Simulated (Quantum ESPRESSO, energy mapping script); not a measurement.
# FeI2 monolayer: energy mapping under LDA+U (2.25 eV), QE, GBRV, part 2 of 2

How strongly do the moments of FeI2 monolayer couple under LDA+U (2.25 eV), QE, GBRV? The plan is to run several orders and fit a Heisenberg model.

LDA with U = 2.25 eV on Fe d, ortho-atomic projectors; plane waves, U on orthogonalised atomic orbitals unless named otherwise, collinear spin, no spin–orbit coupling.

So far. Step 3 (Run 1 (parallel; cell A, 6 atoms)): The run ends ferromagnetic.

## 4. Order 2: compensated +−, cell A of 6 atoms

Level of this step: LDA with U = 2.25 eV on Fe d, ortho-atomic projectors, GBRV potentials (Quantum ESPRESSO).

This order reverses 4 of the 6 neighbours at 4.04 Å and 4 of the 6 neighbours at 7.00 Å, counted for an average magnetic atom.

pw.in

```
&control
  calculation = 'scf'
  prefix = 'pw'
  outdir = './tmp/'
  pseudo_dir = './pseudo/'
  verbosity = 'low'
/
&system
  ibrav = 0
  nat = 6
  ntyp = 3
  ecutwfc = 45
  ecutrho = 360
  nbnd = 42
  occupations = 'smearing'
  smearing = 'fd'
  degauss = 0.00367493
  nspin = 2
  starting_magnetization(1) = 0.2500
  starting_magnetization(2) = -0.2500
/
&electrons
  conv_thr = 1.5e-08
  electron_maxstep = 120
  mixing_beta = 0.3
  mixing_mode = 'plain'
/
ATOMIC_SPECIES
  Fe1 55.8450 Fe.upf
  Fe2 55.8450 Fe.upf
  I 126.9045 I.upf
CELL_PARAMETERS angstrom
  4.04000021 0.00000000 0.00000000
  -4.04000021 6.99748563 0.00000000
  0.00000000 0.00000000 18.37500000
ATOMIC_POSITIONS crystal
  Fe1 0.00000000 0.00000000 0.50000000
  Fe2 0.00000000 0.50000000 0.50000000
  I 0.66666667 0.16666667 0.59183700
  I 0.66666667 0.66666667 0.59183700
  I 0.33333333 0.33333333 0.40816300
  I 0.33333333 0.83333333 0.40816300
K_POINTS automatic
  10 5 1 0 0 0
HUBBARD {ortho-atomic}
U Fe1-3d 2.25
U Fe2-3d 2.25
```

The run is started by

```bash
> OMP_NUM_THREADS=1 mpirun -n 8 pw.x -nk 8 -in pw.in > pw.out
```

What it wrote:

```text
[banner, memory and clock lines left out]
Program PWSCF v.7.5 starts
[...]
unit-cell volume          =    3505.4789 (a.u.)^3
     number of atoms/cell      =            6
[...]
number of electrons       =        60.00
     number of Kohn-Sham states=           42
     kinetic-energy cutoff     =      45.0000  Ry
     charge density cutoff     =     360.0000  Ry
     scf convergence threshold =      1.5E-08
[...]
Exchange-correlation= SLA  PZ   NOGX NOGC
[...]
Hubbard projectors: ortho-atomic
     Hubbard parameters of DFT+U (Dudarev formulation) in eV:
[...]
atomic species   magnetization
[...]
4 Sym. Ops., with inversion, found
[...]
number of k points=    18  Fermi-Dirac smearing, width (Ry)=  0.0037
[...]
Number of occupied Hubbard levels =   10.0000
     Atomic wfc used for Hubbard projectors are orthogonalized
[...]
iteration #  1     ecut=    45.00 Ry     beta= 0.30
[...]
Number of occupied Hubbard levels =   12.6952
[...]
total energy              =    -759.07269747 Ry
     estimated scf accuracy    <       0.48309045 Ry
     total magnetization       =    -0.00 Bohr mag/cell
     absolute magnetization    =     7.49 Bohr mag/cell
     iteration #  2     ecut=    45.00 Ry     beta= 0.30
[...]
total energy              =    -759.15155716 Ry
     estimated scf accuracy    <       0.06327108 Ry
     total magnetization       =     0.01 Bohr mag/cell
     absolute magnetization    =     7.57 Bohr mag/cell
     iteration #  3     ecut=    45.00 Ry     beta= 0.30
[...]
total energy              =    -759.15871568 Ry
     estimated scf accuracy    <       0.04087869 Ry
     total magnetization       =    -0.11 Bohr mag/cell
     absolute magnetization    =     7.40 Bohr mag/cell
[...]
iteration # 33     ecut=    45.00 Ry     beta= 0.30
[...]
total energy              =    -759.17199867 Ry
[...]
total magnetization       =    -0.00 Bohr mag/cell
     absolute magnetization    =     7.50 Bohr mag/cell
     iteration # 34     ecut=    45.00 Ry     beta= 0.30
[...]
total energy              =    -759.17199265 Ry
     estimated scf accuracy    <       0.00000623 Ry
[...]
!    total energy              =    -759.17202940 Ry
     estimated scf accuracy    <          3.9E-09 Ry
[...]
one-electron contribution =   -1910.46508580 Ry
     hartree contribution      =     958.00509383 Ry
     xc contribution           =    -247.25586597 Ry
     ewald contribution        =     440.41062735 Ry
     Hubbard energy            =       0.13916643 Ry
     total magnetization       =    -0.00 Bohr mag/cell
     absolute magnetization    =     7.50 Bohr mag/cell
     convergence has been achieved in  50 iterations
[...]
```

Elapsed: 7.2 min, on 8 MPI ranks of Arm Neoverse V2, shared host; peak memory 4.2 GiB; 58 min of CPU time.

Spin moment in the sphere by atom:

| atom | spin moment in the sphere (μB) |
| --- | --- |
| Fe1 | 3.53 |
| Fe2 | -3.53 |
| I3 | 0.02 |
| I4 | -0.02 |
| I5 | -0.02 |
| I6 | 0.02 |

The run ends antiferromagnetic, 39.74 meV a magnetic atom above the parallel order of its cell (energies taken at zero occupation width, not the printed F).

## 5. Parallel start in cell B (9 atoms)

The parallel order again, as the reference for this cell.

pw.in

```
&control
  calculation = 'scf'
  prefix = 'pw'
  outdir = './tmp/'
  pseudo_dir = './pseudo/'
  verbosity = 'low'
/
&system
  ibrav = 0
  nat = 9
  ntyp = 2
  ecutwfc = 45
  ecutrho = 360
  nbnd = 68
  occupations = 'smearing'
  smearing = 'fd'
  degauss = 0.00367493
  nspin = 2
  starting_magnetization(1) = 0.2500
/
&electrons
  conv_thr = 2.2e-08
  electron_maxstep = 120
  mixing_beta = 0.3
  mixing_mode = 'plain'
/
ATOMIC_SPECIES
  Fe 55.8450 Fe.upf
  I 126.9045 I.upf
CELL_PARAMETERS angstrom
  0.00000000 6.99748563 0.00000000
  -6.06000032 10.49622845 0.00000000
  0.00000000 0.00000000 18.37500000
ATOMIC_POSITIONS crystal
  Fe 0.00000000 0.00000000 0.50000000
  Fe 0.00000000 0.33333333 0.50000000
  Fe 0.00000000 0.66666667 0.50000000
  I 0.66666667 0.66666667 0.59183700
  I 0.66666667 0.00000000 0.59183700
  I 0.66666667 0.33333333 0.59183700
  I 0.33333333 0.00000000 0.40816300
  I 0.33333333 0.33333333 0.40816300
  I 0.33333333 0.66666667 0.40816300
K_POINTS automatic
  9 9 1 0 0 0
HUBBARD {ortho-atomic}
U Fe-3d 2.25
```

What it wrote:

```text
[banner, memory and clock lines left out]
Program PWSCF v.7.5 starts
[...]
unit-cell volume          =    5258.2183 (a.u.)^3
     number of atoms/cell      =            9
[...]
number of electrons       =        90.00
     number of Kohn-Sham states=           68
     kinetic-energy cutoff     =      45.0000  Ry
     charge density cutoff     =     360.0000  Ry
[...]
The total energy is F=E-TS. E is the sum of the following terms:
     one-electron contribution =   -2865.59400700 Ry
     hartree contribution      =    1436.88834797 Ry
     xc contribution           =    -370.87983557 Ry
     ewald contribution        =     660.61594020 Ry
     Hubbard energy            =       0.20999165 Ry
     total magnetization       =    12.00 Bohr mag/cell
     absolute magnetization    =    12.05 Bohr mag/cell
     convergence has been achieved in  15 iterations
[key lines of the parts left out:]
!    total energy              =   -1138.76508977 Ry
the Fermi energy is    -1.3359 ev
```

The job ended after 4.9 min (8 MPI ranks; peak memory 6.9 GiB).

The run ends ferromagnetic. For each magnetic atom its energy differs from the parallel run of the first cell by 0.03 meV, an error that one common reference would have brought in.

## 6. Run 4 (uncompensated ++−; cell B, 9 atoms)

This order reverses 4 of the 6 neighbours at 4.04 Å and 0 of the 6 neighbours at 7.00 Å, counted for an average magnetic atom.

pw.in: that of step 5 with these lines changed.

```diff
@@ -10,6 +10,6 @@
   nat = 9
-  ntyp = 2
+  ntyp = 3
   ecutwfc = 45
   ecutrho = 360
-  nbnd = 68
+  nbnd = 64
   occupations = 'smearing'
@@ -19,2 +19,3 @@
   starting_magnetization(1) = 0.2500
+  starting_magnetization(2) = -0.2500
 /
@@ -27,3 +28,4 @@
 ATOMIC_SPECIES
-  Fe 55.8450 Fe.upf
+  Fe1 55.8450 Fe.upf
+  Fe2 55.8450 Fe.upf
   I 126.9045 I.upf
@@ -34,5 +36,5 @@
 ATOMIC_POSITIONS crystal
-  Fe 0.00000000 0.00000000 0.50000000
-  Fe 0.00000000 0.33333333 0.50000000
-  Fe 0.00000000 0.66666667 0.50000000
+  Fe1 0.00000000 0.00000000 0.50000000
+  Fe1 0.00000000 0.33333333 0.50000000
+  Fe2 0.00000000 0.66666667 0.50000000
   I 0.66666667 0.66666667 0.59183700
@@ -46,2 +48,3 @@
 HUBBARD {ortho-atomic}
-U Fe-3d 2.25
+U Fe1-3d 2.25
+U Fe2-3d 2.25
```

What it wrote:

```text
[banner, memory and clock lines left out]
Program PWSCF v.7.5 starts
[...]
unit-cell volume          =    5258.2183 (a.u.)^3
     number of atoms/cell      =            9
[...]
number of electrons       =        90.00
     number of Kohn-Sham states=           64
     kinetic-energy cutoff     =      45.0000  Ry
     charge density cutoff     =     360.0000  Ry
[...]
The total energy is F=E-TS. E is the sum of the following terms:
     one-electron contribution =   -2865.78321113 Ry
     hartree contribution      =    1437.09678878 Ry
     xc contribution           =    -370.88544561 Ry
     ewald contribution        =     660.61594020 Ry
     Hubbard energy            =       0.21053141 Ry
     total magnetization       =     3.95 Bohr mag/cell
     absolute magnetization    =    11.28 Bohr mag/cell
     convergence has been achieved in  22 iterations
[key lines of the parts left out:]
!    total energy              =   -1138.75528051 Ry
the Fermi energy is    -1.3206 ev
```

Elapsed: 6.8 min, on 8 MPI ranks; peak memory 7 GiB.

The run ends ferrimagnetic, 54.37 meV a magnetic atom above the parallel order of its cell (energies taken at zero occupation width, not the printed F).

## 7. Parallel start in cell C (9 atoms)

A new cell needs its own zero of energy.

This run holds the same structure in another cell (a 6.997 → 4.040 Å, γ 30.0 → 120.0°).

pw.in

```
&control
  calculation = 'scf'
  prefix = 'pw'
  outdir = './tmp/'
  pseudo_dir = './pseudo/'
  verbosity = 'low'
/
&system
  ibrav = 0
  nat = 9
  ntyp = 2
  ecutwfc = 45
  ecutrho = 360
  nbnd = 68
  occupations = 'smearing'
  smearing = 'fd'
  degauss = 0.00367493
  nspin = 2
  starting_magnetization(1) = 0.2500
/
&electrons
  conv_thr = 2.2e-08
  electron_maxstep = 120
  mixing_beta = 0.3
  mixing_mode = 'plain'
/
ATOMIC_SPECIES
  Fe 55.8450 Fe.upf
  I 126.9045 I.upf
CELL_PARAMETERS angstrom
  4.04000021 0.00000000 0.00000000
  -6.06000032 10.49622845 0.00000000
  0.00000000 0.00000000 18.37500000
ATOMIC_POSITIONS crystal
  Fe 0.00000000 0.00000000 0.50000000
  Fe 0.00000000 0.33333333 0.50000000
  Fe 0.00000000 0.66666667 0.50000000
  I 0.66666667 0.11111111 0.59183700
  I 0.66666667 0.44444444 0.59183700
  I 0.66666667 0.77777778 0.59183700
  I 0.33333333 0.22222222 0.40816300
  I 0.33333333 0.55555556 0.40816300
  I 0.33333333 0.88888889 0.40816300
K_POINTS automatic
  9 3 1 0 0 0
HUBBARD {ortho-atomic}
U Fe-3d 2.25
```

The run is started by

```bash
> OMP_NUM_THREADS=1 mpirun -n 8 pw.x -nk 4 -in pw.in > pw.out
```

What it wrote:

```text
[banner, memory and clock lines left out]
Program PWSCF v.7.5 starts
[...]
unit-cell volume          =    5258.2183 (a.u.)^3
     number of atoms/cell      =            9
[...]
number of electrons       =        90.00
     number of Kohn-Sham states=           68
     kinetic-energy cutoff     =      45.0000  Ry
     charge density cutoff     =     360.0000  Ry
[...]
The total energy is F=E-TS. E is the sum of the following terms:
     one-electron contribution =   -2865.59232631 Ry
     hartree contribution      =    1436.88635895 Ry
     xc contribution           =    -370.87974939 Ry
     ewald contribution        =     660.61594055 Ry
     Hubbard energy            =       0.20996666 Ry
     total magnetization       =    12.00 Bohr mag/cell
     absolute magnetization    =    12.05 Bohr mag/cell
     convergence has been achieved in  23 iterations
[key lines of the parts left out:]
!    total energy              =   -1138.76515075 Ry
the Fermi energy is    -1.3350 ev
```

Run time: 4.1 min. Hardware: 8 MPI ranks; peak memory 4.6 GiB.

The run ends ferromagnetic. For each magnetic atom its energy differs from the parallel run of the first cell by -0.67 meV, an error that one common reference would have brought in.

## 8. Uncompensated ++− start in cell C (9 atoms)

This order reverses 2.67 of the 6 neighbours at 4.04 Å and 4 of the 6 neighbours at 7.00 Å, counted for an average magnetic atom.

pw.in: that of step 7 with these lines changed.

```diff
@@ -10,6 +10,6 @@
   nat = 9
-  ntyp = 2
+  ntyp = 3
   ecutwfc = 45
   ecutrho = 360
-  nbnd = 68
+  nbnd = 64
   occupations = 'smearing'
@@ -19,2 +19,3 @@
   starting_magnetization(1) = 0.2500
+  starting_magnetization(2) = -0.2500
 /
@@ -27,3 +28,4 @@
 ATOMIC_SPECIES
-  Fe 55.8450 Fe.upf
+  Fe1 55.8450 Fe.upf
+  Fe2 55.8450 Fe.upf
   I 126.9045 I.upf
@@ -34,5 +36,5 @@
 ATOMIC_POSITIONS crystal
-  Fe 0.00000000 0.00000000 0.50000000
-  Fe 0.00000000 0.33333333 0.50000000
-  Fe 0.00000000 0.66666667 0.50000000
+  Fe1 0.00000000 0.00000000 0.50000000
+  Fe1 0.00000000 0.33333333 0.50000000
+  Fe2 0.00000000 0.66666667 0.50000000
   I 0.66666667 0.11111111 0.59183700
@@ -46,2 +48,3 @@
 HUBBARD {ortho-atomic}
-U Fe-3d 2.25
+U Fe1-3d 2.25
+U Fe2-3d 2.25
```

What it wrote:

```text
[banner, memory and clock lines left out]
Program PWSCF v.7.5 starts
[...]
unit-cell volume          =    5258.2183 (a.u.)^3
     number of atoms/cell      =            9
[...]
number of electrons       =        90.00
     number of Kohn-Sham states=           64
     kinetic-energy cutoff     =      45.0000  Ry
     charge density cutoff     =     360.0000  Ry
     scf convergence threshold =      2.2E-08
[...]
estimated scf accuracy    <          4.7E-09 Ry
[...]
one-electron contribution =   -2865.68332113 Ry
     hartree contribution      =    1436.98889258 Ry
     xc contribution           =    -370.88217488 Ry
     ewald contribution        =     660.61594055 Ry
     Hubbard energy            =       0.20979907 Ry
     total magnetization       =     3.95 Bohr mag/cell
     absolute magnetization    =    11.46 Bohr mag/cell
     convergence has been achieved in  44 iterations
[...]
[key lines of the parts left out:]
!    total energy              =   -1138.75941611 Ry
```

Elapsed: 8.4 min, on 8 MPI ranks; peak memory 4.7 GiB; 67 min of CPU time.

The run ends ferrimagnetic, 33.29 meV a magnetic atom above the parallel order of its cell (energies taken at zero occupation width, not the printed F).

## 9. From energies to couplings

Each energy difference is a sum of couplings weighted by the pairs that the order reverses. A few near shells are fitted to the differences by least squares. Energies are those extrapolated to zero occupation width, not the free energies F.

Energies from the parallel order of the same cell:

| order | atoms | energy (meV a magnetic atom) | moments (μB) | moments kept as typed | opposed neighbours at 4.04, 7.00 Å |
| --- | --- | --- | --- | --- | --- |
| parallel in cell A | 6 | 0.00 | 3.54 | yes | 0, 0 |
| compensated +− in cell A | 6 | 39.74 | 3.53 | yes | 4, 4 |
| parallel in cell B | 9 | 0.00 | 3.54 | yes | 0, 0 |
| uncompensated ++− in cell B | 9 | 54.37 | 3.52 | yes | 4, 0 |
| parallel in cell C | 9 | 0.00 | 3.54 | yes | 0, 0 |
| uncompensated ++− in cell C | 9 | 33.29 | 3.53 to 3.53 | yes | 2.67, 4 |

The Heisenberg fit (each pair counts twice, positive J is ferromagnetic):

| pair | distance (Å) | neighbours | J (meV) |
| --- | --- | --- | --- |
| Fe–Fe | 4.04 | 6 | 6.57 |
| Fe–Fe | 7.00 | 6 | -0.907 |

Adding the shell at 8.08 Å gives 5.3, -0.37 and 1.5 meV, an exact solve that tests nothing.

Limits of this fit: it misses the energies by up to 5.5 meV, so no temperature is drawn.

## 10. What came out

| Item | Value |
| --- | --- |
| lowest order tried | parallel |
| largest fitted value, Fe–Fe at 4.04 Å | 6.57 meV |

What this shows: Of the orders tried, FeI2 monolayer prefers parallel moments under LDA+U (2.25 eV), QE, GBRV. The largest fitted coupling is the Fe–Fe pair at 4.04 Å, ferromagnetic at 6.6 meV, across a ligand at about 89°. The orders also reverse pairs at 8.08 Å, which are not fitted, so the fitted values hold their part too. With 3 differences for 2 couplings the fit misses by 5.5 meV at most, which is not small: farther shells, terms beyond the Heisenberg form or the mesh can cause that. In the fitted orders moments change by up to 0.63 % against the parallel run of the same cell, so their size stays put. Every order is gapless on its mesh at this level. In a metal exchange reaches farther, and a short model of fixed moments is less apt; where the compound is in fact an insulator, these couplings come from a wrongly metallic state.

[Logs and program files are shortened in this print: banners, set-up blocks, solver, clock and traceback lines can be left out without a mark of their own.]

[Logs are printed without paths, hosts, clocks, repeated set-up lines and the standing remarks that a program may print on its own settings, such as how far it seeks lower states.]

[Hosts, paths, dates, database ids (printed as entryN), source tags and the programs' standing remarks are cut or masked in the printed files.]

[Where a cell is said to come from a database of computed structures, the database is the Materials Project.]
